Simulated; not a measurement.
# Dielectric response of Na2S (110) films, part 3 of 5

How well do thin antifluorite Na2S (110) films screen a perpendicular field?

Plane-wave DFT, PBE, built-in PAW (set soft_1); PAW set soft_1 (the session's first sound run).

So far. Step 7 (Relaxing in the field, 12 atoms, field -0.05 V/Å): The dipole is -0.0764 e·Å, and the gap on the mesh 2.249 eV. Step 8 (Response with the atoms relaxed, 12 atoms, units 4): The induced dipole is that of a conductor 9.14 Å thick.

**9. Relaxing the slab, 18 atoms, units 6**

This step: plane-wave DFT, PBE, built-in PAW (set soft_1); PAW set soft_1.

System of this step: Na2S (110), 6 units. The cell holds 18 atoms: 6 S and 12 Na. Its edges and angles: a = 4.624 Å, b = 6.540 Å, c = 29.561 Å, α = 90.0°, β = 90.0°, γ = 90.0°. It derives from Na2S (antifluorite Na2S). Vacuum lies along c.

The next thickness, treated alike, so that differences show the interior and the faces cancel.

File input.yaml:

```yaml
crystal:
  lattice:
    - [4.62447835, 0.0, 0.0]
    - [0.0, 6.54, 0.0]
    - [0.0, 0.0, 29.5611958724]
  atoms:
    - { symbol: S, position: [0.5, 0.5, 0.304453177] }
    - { symbol: Na, position: [0.0, 0.75, 0.304453177] }
    - { symbol: Na, position: [0.0, 0.25, 0.304453177] }
    - { symbol: S, position: [0.0, 0.0, 0.3826719062] }
    - { symbol: Na, position: [0.5, 0.25, 0.3826719062] }
    - { symbol: Na, position: [0.5, 0.75, 0.3826719062] }
    - { symbol: S, position: [0.5, 0.5, 0.4608906354] }
    - { symbol: Na, position: [0.0, 0.75, 0.4608906354] }
    - { symbol: Na, position: [0.0, 0.25, 0.4608906354] }
    - { symbol: S, position: [0.0, 0.0, 0.5391093646] }
    - { symbol: Na, position: [0.5, 0.25, 0.5391093646] }
    - { symbol: Na, position: [0.5, 0.75, 0.5391093646] }
    - { symbol: S, position: [0.5, 0.5, 0.6173280938] }
    - { symbol: Na, position: [0.0, 0.75, 0.6173280938] }
    - { symbol: Na, position: [0.0, 0.25, 0.6173280938] }
    - { symbol: S, position: [0.0, 0.0, 0.695546823] }
    - { symbol: Na, position: [0.5, 0.25, 0.695546823] }
    - { symbol: Na, position: [0.5, 0.75, 0.695546823] }
kpoints:
  mp_grid: { grid: [6, 4, 1] }
hamiltonian:
  xc: pbe
  pseudopotentials: { kind: paw, paw: { folder: soft_1 } }
scf:
  occupations: { method: fixed }
  convergence: { dr2_threshold: 1.0e-09 }
efield:
  axis: 3
  dipole_correction: true
  ramp_position: 0.97
  ramp_width: 0.06
relax:
  f_tol: 0.003
  max_steps: 100
output:
  eigenvalues: true
  write_potential: true
  write_density: true
  volumetric_format: npy
  elf: true
```

Command:

```sh
> dft run input.yaml --threads 4 --pin off --max-ram 8192MiB --backend cpu --events-out ev --progress --plain --runs-dir out
```

Numbers of over 12 decimals in the logs are rounded to 6 here.

What it wrote:

```text
[...]
Crystal: 18 atoms, lattice volume = 894.051 Å³
Basis set: ecut = 420 eV, 17497 PW (Γ), exchange–correlation on 64×90×400 points (8 copies of the dense FFT grid, shifted against one another)
Bands: 90, of which v1, the nominal top of the filled ones, is band 72 counted from 1 (71 counted from 0)
Symmetry: 4 space group operations
k-points: 12 of 24
[...]
- { symbol: Na, position: [0.500000, 0.749932, 0.539741] }
    - { symbol: S, position: [0.500000, 0.500000, 0.620189] }
    - { symbol: Na, position: [0, 0.751237, 0.617711] }
    - { symbol: Na, position: [0, 0.248763, 0.617711] }
    - { symbol: S, position: [0, 0, 0.693746] }
    - { symbol: Na, position: [0.500000, 0.228738, 0.694407] }
    - { symbol: Na, position: [0.500000, 0.771262, 0.694407] }
[key lines of the parts left out:]
SCF converged after 6 iterations
Free energy (F): -23267.399397 eV
Fermi energy:    -1.380210 eV
Dipole field:    D = 0.000000 V/Å  (p = 0.000001 e·Å, saw-weighted, corrected)
Work function:   Φ+ = 4.5757 eV   Φ− = 4.5757 eV
```

Elapsed: 2.5 min, on 4 threads of Arm Neoverse V1, shared host; peak memory 2.1 GiB.

Step by step:

```
step  energy less that of the first step (eV)  largest force component (eV/Å)
   1                                   0.0000                          0.5051
   2                                  -0.1716                          0.0845
   3                                  -0.1789                          0.0260
   4                                  -0.1791                          0.0050
   5                                  -0.1792                          0.0027
```

Forces are held to the 4 operations that the run works with; a distortion that breaks them can't arise in this run.

The atoms that moved most (Å):

```csv
atom,dx,dy,dz,length
Na3,0.000,0.139,0.034,0.143
Na2,0.000,-0.139,0.034,0.143
Na18,0.000,0.139,-0.034,0.143
Na17,0.000,-0.139,-0.034,0.143
S4,0.000,0.000,-0.085,0.085
S13,0.000,0.000,0.085,0.085
S16,0.000,0.000,-0.053,0.053
S1,0.000,0.000,0.053,0.053
```

The relaxation took 5 steps and lowered the energy by 0.18 eV; the largest force on the free atoms ends at 0.0027 eV/Å.

The gap is 2.24 eV, with the valence edge 4.58 eV and the conduction edge 2.34 eV under the upper vacuum level.

**10. Atoms held, 18 atoms, units 6, field 0.1 V/Å**

File input.yaml:

```yaml
crystal:
  lattice:
    - [4.62447835, 0.0, 0.0]
    - [0.0, 6.54, 0.0]
    - [0.0, 0.0, 29.5611958724]
  atoms:
    - { symbol: S, position: [0.5, 0.5, 0.3062541931] }
    - { symbol: Na, position: [0.0, 0.728737693, 0.3055931859] }
    - { symbol: Na, position: [0.0, 0.271262307, 0.3055931859] }
    - { symbol: S, position: [0.0, 0.0, 0.3798107942] }
    - { symbol: Na, position: [0.5, 0.2512366623, 0.3822886537] }
    - { symbol: Na, position: [0.5, 0.7487633377, 0.3822886537] }
    - { symbol: S, position: [0.5, 0.5, 0.461637224] }
    - { symbol: Na, position: [0.0, 0.7500678009, 0.4602591274] }
    - { symbol: Na, position: [0.0, 0.2499321991, 0.4602591274] }
    - { symbol: S, position: [0.0, 0.0, 0.5383627745] }
    - { symbol: Na, position: [0.5, 0.2500678044, 0.539740875] }
    - { symbol: Na, position: [0.5, 0.7499321956, 0.539740875] }
    - { symbol: S, position: [0.5, 0.5, 0.6201892031] }
    - { symbol: Na, position: [0.0, 0.7512366604, 0.6177113462] }
    - { symbol: Na, position: [0.0, 0.2487633396, 0.6177113462] }
    - { symbol: S, position: [0.0, 0.0, 0.6937458044] }
    - { symbol: Na, position: [0.5, 0.2287376949, 0.694406815] }
    - { symbol: Na, position: [0.5, 0.7712623051, 0.694406815] }
kpoints:
  mp_grid: { grid: [6, 4, 1] }
hamiltonian:
  xc: pbe
  pseudopotentials: { kind: paw, paw: { folder: soft_1 } }
scf:
  occupations: { method: fixed }
  convergence: { dr2_threshold: 1.0e-10 }
efield:
  axis: 3
  dipole_correction: true
  ramp_position: 0.97
  ramp_width: 0.06
  amplitude: 0.1
output:
  write_potential: true
  write_density: true
  volumetric_format: npy
```

What it wrote:

```text
[...]
Crystal: 18 atoms, lattice volume = 894.051 Å³
Basis set: ecut = 420 eV, 17497 PW (Γ)
Bands: 90, of which v1, the nominal top of the filled ones, is band 72 counted from 1 (71 counted from 0)
Symmetry: 4 space group operations
k-points: 12 of 24
[...]
k-point 0: bands = [... 68 lower, -1.5939, -1.4494, -1.4144, -1.3229, 0.8011, 1.2498, 1.9912, 2.4310, ... 14 higher]
  k-point 1: bands = [... 68 lower, -1.6320, -1.4738, -1.3661, -1.3471, 1.2800, 1.6510, 2.1927, 2.5939, ... 14 higher]
  k-point 2: bands = [... 68 lower, -1.6332, -1.4927, -1.3721, -1.3216, 1.9085, 2.2980, 2.4066, 2.6668, ... 14 higher]
  k-point 11: bands = [... 68 lower, -1.6806, -1.5585, -1.4139, -1.2668, 2.4603, 2.8132, 3.2911, 3.3389, ... 14 higher]
[key lines of the parts left out:]
SCF converged after 13 iterations
Free energy (F): -23267.408558 eV
Fermi energy:    -1.227082 eV
Dipole field:    D = 0.036391 V/Å  (p = 0.179802 e·Å, saw-weighted, corrected)
```

The job ended after 36 s (4 threads; peak memory 2.1 GiB).

The dipole is 0.180 e·Å, and the gap on the mesh 2.028 eV.

**11. Atoms held, 18 atoms, units 6, field -0.1 V/Å**

Edit input.yaml of step 10 so:

```diff
@@ -37,3 +37,3 @@
   ramp_width: 0.06
-  amplitude: 0.1
+  amplitude: -0.1
 output:
```

What it wrote:

```text
[...]
Crystal: 18 atoms, lattice volume = 894.051 Å³
Basis set: ecut = 420 eV, 17497 PW (Γ)
Bands: 90, of which v1, the nominal top of the filled ones, is band 72 counted from 1 (71 counted from 0)
Symmetry: 4 space group operations
k-points: 12 of 24
[...]
k-point 0: bands = [... 68 lower, -1.5939, -1.4494, -1.4144, -1.3228, 0.8010, 1.2498, 1.9912, 2.4310, ... 14 higher]
  k-point 1: bands = [... 68 lower, -1.6320, -1.4738, -1.3660, -1.3470, 1.2799, 1.6510, 2.1927, 2.5938, ... 14 higher]
  k-point 2: bands = [... 68 lower, -1.6333, -1.4927, -1.3720, -1.3216, 1.9084, 2.2980, 2.4066, 2.6668, ... 14 higher]
  k-point 11: bands = [... 68 lower, -1.6806, -1.5585, -1.4139, -1.2668, 2.4602, 2.8132, 3.2911, 3.3389, ... 14 higher]
[key lines of the parts left out:]
SCF converged after 13 iterations
Free energy (F): -23267.408556 eV
Fermi energy:    -1.227029 eV
Dipole field:    D = -0.036388 V/Å  (p = -0.179785 e·Å, saw-weighted, corrected)
```

It took 36 s on 4 threads; peak memory 2.1 GiB.

The dipole is -0.180 e·Å, and the gap on the mesh 2.028 eV.

**12. Response with the atoms held, 18 atoms, units 6**

This step: plane-wave DFT, PBE, built-in PAW (set soft_1); response to a field along the normal, atoms held; PAW set soft_1.

Local field over the applied field, running mean. From the potentials at -0.1 and 0.1 V/Å; running mean over 2.312 Å, taken twice. Table of local field over applied field by z:

| z (Å) | local field over applied field |
| --- | --- |
| 5 | 0.983 |
| 6 | 0.921 |
| 7 | 0.758 |
| 8 | 0.511 |
| 9 | 0.304 |
| 10 | 0.231 |
| 11 | 0.257 |
| 12 | 0.290 |
| 13 | 0.293 |
| 14 | 0.280 |
| 15 | 0.275 |
| 16 | 0.286 |
| 17 | 0.296 |
| 18 | 0.278 |
| 19 | 0.240 |
| 20 | 0.246 |
| 21 | 0.381 |
| 22 | 0.624 |
| 23 | 0.843 |
| 24 | 0.958 |
| 25 | 0.992 |

The induced dipole is that of a conductor 10.76 Å thick.

**13. Relaxation, 27 atoms, units 9**

This step: plane-wave DFT, PBE, built-in PAW (set soft_1); PAW set soft_1.

System of this step: Na2S (110), 9 units. The cell holds 27 atoms: 9 S and 18 Na. Its edges and angles: a = 4.624 Å, b = 6.540 Å, c = 36.498 Å, α = 90.0°, β = 90.0°, γ = 90.0°. It derives from Na2S (antifluorite Na2S). Vacuum lies along c.

The next thickness, treated alike, so that differences show the interior and the faces cancel.

File input.yaml:

```yaml
crystal:
  lattice:
    - [4.62447835, 0.0, 0.0]
    - [0.0, 6.54, 0.0]
    - [0.0, 0.0, 36.4979133958]
  atoms:
    - { symbol: S, position: [0.5, 0.5, 0.2465894393] }
    - { symbol: Na, position: [0.0, 0.75, 0.2465894393] }
    - { symbol: Na, position: [0.0, 0.25, 0.2465894393] }
    - { symbol: S, position: [0.0, 0.0, 0.3099420795] }
    - { symbol: Na, position: [0.5, 0.25, 0.3099420795] }
    - { symbol: Na, position: [0.5, 0.75, 0.3099420795] }
    - { symbol: S, position: [0.5, 0.5, 0.3732947197] }
    - { symbol: Na, position: [0.0, 0.75, 0.3732947197] }
    - { symbol: Na, position: [0.0, 0.25, 0.3732947197] }
    - { symbol: S, position: [0.0, 0.0, 0.4366473598] }
    - { symbol: Na, position: [0.5, 0.25, 0.4366473598] }
    - { symbol: Na, position: [0.5, 0.75, 0.4366473598] }
    - { symbol: S, position: [0.5, 0.5, 0.5] }
    - { symbol: Na, position: [0.0, 0.75, 0.5] }
    - { symbol: Na, position: [0.0, 0.25, 0.5] }
    - { symbol: S, position: [0.0, 0.0, 0.5633526402] }
    - { symbol: Na, position: [0.5, 0.25, 0.5633526402] }
    - { symbol: Na, position: [0.5, 0.75, 0.5633526402] }
    - { symbol: S, position: [0.5, 0.5, 0.6267052803] }
    - { symbol: Na, position: [0.0, 0.75, 0.6267052803] }
    - { symbol: Na, position: [0.0, 0.25, 0.6267052803] }
    - { symbol: S, position: [0.0, 0.0, 0.6900579205] }
    - { symbol: Na, position: [0.5, 0.25, 0.6900579205] }
    - { symbol: Na, position: [0.5, 0.75, 0.6900579205] }
    - { symbol: S, position: [0.5, 0.5, 0.7534105607] }
    - { symbol: Na, position: [0.0, 0.75, 0.7534105607] }
    - { symbol: Na, position: [0.0, 0.25, 0.7534105607] }
kpoints:
  mp_grid: { grid: [6, 4, 1] }
hamiltonian:
  xc: pbe
  pseudopotentials: { kind: paw, paw: { folder: soft_1 } }
scf:
  occupations: { method: fixed }
  convergence: { dr2_threshold: 1.0e-09 }
efield:
  axis: 3
  dipole_correction: true
  ramp_position: 0.97
  ramp_width: 0.06
relax:
  f_tol: 0.003
  max_steps: 100
output:
  eigenvalues: true
  dos: { projected: true, e_range: [-7, 7] }
  write_potential: true
  write_density: true
  volumetric_format: npy
checkpoint:
  write: rel9.run
  compress: false
  write_wavefunctions: false
```

What it wrote:

```text
[...]
Crystal: 27 atoms, lattice volume = 1103.846 Å³
Basis set: ecut = 420 eV, 21603 PW (Γ), exchange–correlation on 64×90×500 points (8 copies of the dense FFT grid, shifted against one another)
Bands: 135, of which v1, the nominal top of the filled ones, is band 108 counted from 1 (107 counted from 0)
Symmetry: 4 space group operations
k-points: 12 of 24
[...]
- { symbol: S, position: [-1.252681792373555e-18, 0, 0.692917] }
    - { symbol: Na, position: [0.500000, 0.251308, 0.691070] }
    - { symbol: Na, position: [0.500000, 0.748692, 0.691070] }
    - { symbol: S, position: [0.500000, 0.500000, 0.752667] }
    - { symbol: Na, position: [1.792707198815093e-18, 0.728747, 0.753127] }
    - { symbol: Na, position: [-1.544176943581151e-18, 0.271253, 0.753127] }
[key lines of the parts left out:]
SCF converged after 8 iterations
Free energy (F): -34901.827587 eV
Fermi energy:    -0.693970 eV
Dipole field:    D = -0.000000 V/Å  (p = -0.000000 e·Å, saw-weighted, corrected)
Work function:   Φ+ = 4.5716 eV   Φ− = 4.5716 eV
```

The job ended after 5.5 min (4 threads; peak memory 3.4 GiB).

Relaxation path:

```csv
step,energy less that of the first step (eV),largest force component (eV/Å)
1,0.0000,0.5059
2,-0.1728,0.0789
3,-0.1788,0.0205
4,-0.1790,0.0049
5,-0.1790,0.0012
```

Forces are held to the 4 operations that the run works with; a distortion that breaks them can't arise in this run.

The atoms that moved most (Å):

```
atom     dx      dy      dz  length
 Na3  0.000   0.139   0.010   0.139
 Na2  0.000  -0.139   0.010   0.139
Na27  0.000   0.139  -0.010   0.139
Na26  0.000  -0.139  -0.010   0.139
 S22  0.000   0.000   0.104   0.104
  S4  0.000   0.000  -0.104   0.104
 Na8  0.000   0.000  -0.039   0.039
 Na9  0.000   0.000  -0.039   0.039
```

Running mean over 2.312 Å of the planar mean; the ramp of the sawtooth is left out. The electron's electrostatic potential energy less the highest filled level by z:

| z (Å) | electron's electrostatic potential energy less the highest filled level (eV) |
| --- | --- |
| 4 | 4.57 |
| 5 | 4.57 |
| 6 | 4.54 |
| 7 | 4.19 |
| 8 | 0.968 |
| 9 | -0.906 |
| 10 | -1.11 |
| 11 | -0.840 |
| 12 | -0.782 |
| 13 | -0.864 |
| 14 | -0.893 |
| 15 | -0.819 |
| 16 | -0.864 |
| 17 | -0.815 |
| 18 | -0.888 |
| 19 | -0.845 |
| 20 | -0.848 |
| 21 | -0.856 |
| 22 | -0.833 |
| 23 | -0.914 |
| 24 | -0.793 |
| 25 | -0.822 |
| 26 | -1.02 |
| 27 | -0.989 |
| 28 | -0.570 |
| 29 | 3.18 |
| 30 | 4.46 |
| 31 | 4.56 |
| 32 | 4.57 |
| 33 | 4.57 |

The relaxation took 5 steps and lowered the energy by 0.18 eV; the largest force on the free atoms ends at 0.0012 eV/Å.

The gap is 2.23 eV, with the valence edge 4.57 eV and the conduction edge 2.34 eV under the upper vacuum level.

**14. Single point, 27 atoms, units 9, field 0.1 V/Å**

File input.yaml:

```yaml
crystal:
  lattice:
    - [4.62447835, 0.0, 0.0]
    - [0.0, 6.54, 0.0]
    - [0.0, 0.0, 36.4979133958]
  atoms:
    - { symbol: S, position: [0.5, 0.5, 0.24733318] }
    - { symbol: Na, position: [0.0, 0.7287472119, 0.2468730796] }
    - { symbol: Na, position: [0.0, 0.2712527881, 0.2468730796] }
    - { symbol: S, position: [0.0, 0.0, 0.3070828134] }
    - { symbol: Na, position: [0.5, 0.2513078027, 0.3089299874] }
    - { symbol: Na, position: [0.5, 0.7486921973, 0.3089299874] }
    - { symbol: S, position: [0.5, 0.5, 0.3729843396] }
    - { symbol: Na, position: [0.0, 0.7500125972, 0.3722223215] }
    - { symbol: Na, position: [0.0, 0.2499874028, 0.3722223215] }
    - { symbol: S, position: [0.0, 0.0, 0.4360036693] }
    - { symbol: Na, position: [0.5, 0.2505616679, 0.4362903001] }
    - { symbol: Na, position: [0.5, 0.7494383321, 0.4362903001] }
    - { symbol: S, position: [0.5, 0.5, 0.499999998] }
    - { symbol: Na, position: [0.0, 0.7503701708, 0.4999999972] }
    - { symbol: Na, position: [0.0, 0.2496298292, 0.4999999972] }
    - { symbol: S, position: [0.0, 0.0, 0.5639963285] }
    - { symbol: Na, position: [0.5, 0.2505616692, 0.5637096958] }
    - { symbol: Na, position: [0.5, 0.7494383308, 0.5637096958] }
    - { symbol: S, position: [0.5, 0.5, 0.6270156614] }
    - { symbol: Na, position: [0.0, 0.7500125991, 0.6277776773] }
    - { symbol: Na, position: [0.0, 0.2499874009, 0.6277776773] }
    - { symbol: S, position: [0.0, 0.0, 0.692917191] }
    - { symbol: Na, position: [0.5, 0.2513078042, 0.691070015] }
    - { symbol: Na, position: [0.5, 0.7486921958, 0.691070015] }
    - { symbol: S, position: [0.5, 0.5, 0.7526668246] }
    - { symbol: Na, position: [0.0, 0.7287472125, 0.7531269231] }
    - { symbol: Na, position: [0.0, 0.2712527875, 0.7531269231] }
kpoints:
  mp_grid: { grid: [6, 4, 1] }
hamiltonian:
  xc: pbe
  pseudopotentials: { kind: paw, paw: { folder: soft_1 } }
scf:
  occupations: { method: fixed }
  convergence: { dr2_threshold: 1.0e-10 }
efield:
  axis: 3
  dipole_correction: true
  ramp_position: 0.97
  ramp_width: 0.06
  amplitude: 0.1
output:
  write_potential: true
  write_density: true
  volumetric_format: npy
```

What it wrote:

```text
[...]
Crystal: 27 atoms, lattice volume = 1103.846 Å³
Basis set: ecut = 420 eV, 21603 PW (Γ)
Bands: 135, of which v1, the nominal top of the filled ones, is band 108 counted from 1 (107 counted from 0)
Symmetry: 4 space group operations
k-points: 12 of 24
[...]
k-point 0: bands = [... 104 lower, -0.8179, -0.6635, -0.6385, -0.5457, 1.3894, 1.8126, 2.2262, 2.7958, ... 23 higher]
  k-point 1: bands = [... 104 lower, -0.8569, -0.7008, -0.5864, -0.5696, 1.8590, 2.3141, 2.5606, 2.9899, ... 23 higher]
  k-point 2: bands = [... 104 lower, -0.9051, -0.7168, -0.5941, -0.5421, 2.4825, 2.9510, 3.0796, 3.2681, ... 23 higher]
  k-point 11: bands = [... 104 lower, -0.9680, -0.9213, -0.6381, -0.4837, 3.0274, 3.5737, 3.8693, 3.9008, ... 23 higher]
[key lines of the parts left out:]
SCF converged after 13 iterations
Free energy (F): -34901.841082 eV
Fermi energy:    -0.446028 eV
Dipole field:    D = 0.043118 V/Å  (p = 0.263031 e·Å, saw-weighted, corrected)
```

It took 89 s on 4 threads; peak memory 3.6 GiB; 5.8 min of CPU time.

The dipole is 0.263 e·Å, and the gap on the mesh 1.835 eV.

**15. Single point, 27 atoms, units 9, field -0.1 V/Å**

Edit input.yaml of step 14 so:

```diff
@@ -46,3 +46,3 @@
   ramp_width: 0.06
-  amplitude: 0.1
+  amplitude: -0.1
 output:
```

What it wrote:

```text
[...]
Crystal: 27 atoms, lattice volume = 1103.846 Å³
Basis set: ecut = 420 eV, 21603 PW (Γ)
Bands: 135, of which v1, the nominal top of the filled ones, is band 108 counted from 1 (107 counted from 0)
Symmetry: 4 space group operations
k-points: 12 of 24
[...]
k-point 0: bands = [... 104 lower, -0.8179, -0.6635, -0.6385, -0.5457, 1.3894, 1.8126, 2.2262, 2.7958, ... 23 higher]
  k-point 1: bands = [... 104 lower, -0.8569, -0.7008, -0.5864, -0.5696, 1.8590, 2.3141, 2.5606, 2.9899, ... 23 higher]
  k-point 2: bands = [... 104 lower, -0.9051, -0.7168, -0.5941, -0.5421, 2.4825, 2.9510, 3.0796, 3.2681, ... 23 higher]
  k-point 11: bands = [... 104 lower, -0.9680, -0.9213, -0.6381, -0.4837, 3.0274, 3.5737, 3.8693, 3.9008, ... 23 higher]
[key lines of the parts left out:]
SCF converged after 13 iterations
Free energy (F): -34901.841082 eV
Fermi energy:    -0.446029 eV
Dipole field:    D = -0.043118 V/Å  (p = -0.263031 e·Å, saw-weighted, corrected)
```

Wall time 90 s (4 threads); peak memory 3.6 GiB.

The dipole is -0.263 e·Å, and the gap on the mesh 1.835 eV.

**16. Response with the atoms held, 27 atoms, units 9**

This step: plane-wave DFT, PBE, built-in PAW (set soft_1); response to a field along the normal, atoms held; PAW set soft_1.

Local field over the applied field, running mean. From the potentials at -0.1 and 0.1 V/Å; running mean over 2.312 Å, taken twice. The local field over applied field by z:

z (Å), local field over applied field and a bar from the least value:
```
        5      0.982 ##############################
        6      0.918 ###########################
        7      0.753 #####################
        8      0.505 ###########
        9      0.302 ###
       10      0.232 
       11      0.258 #
       12      0.290 ##
       13      0.293 ##
       14      0.284 ##
       15      0.281 ##
       16      0.284 ##
       17      0.287 ##
       18      0.288 ##
       19      0.288 ##
       20      0.286 ##
       21      0.282 ##
       22      0.281 ##
       23      0.289 ##
       24      0.295 ##
       25      0.276 ##
       26      0.239 
       27      0.250 #
       28      0.389 ######
       29      0.634 ################
       30      0.850 ########################
       31      0.960 #############################
       32      0.992 ##############################
```

The induced dipole is that of a conductor 15.74 Å thick.

[end of part 3 of 5]

[Logs are printed without paths, hosts, clocks, repeated set-up lines and the standing remarks that a program may print on its own settings, such as how far it seeks lower states.]

[Hosts, paths, dates, database ids (printed as entryN), source tags and the programs' standing remarks are cut or masked in the printed files.]

[Maps of the electrostatic potential energy from the program leave out the sawtooth potential of an applied field or a dipole correction, so their vacuum need not be flat; planar profiles and work functions include it.]
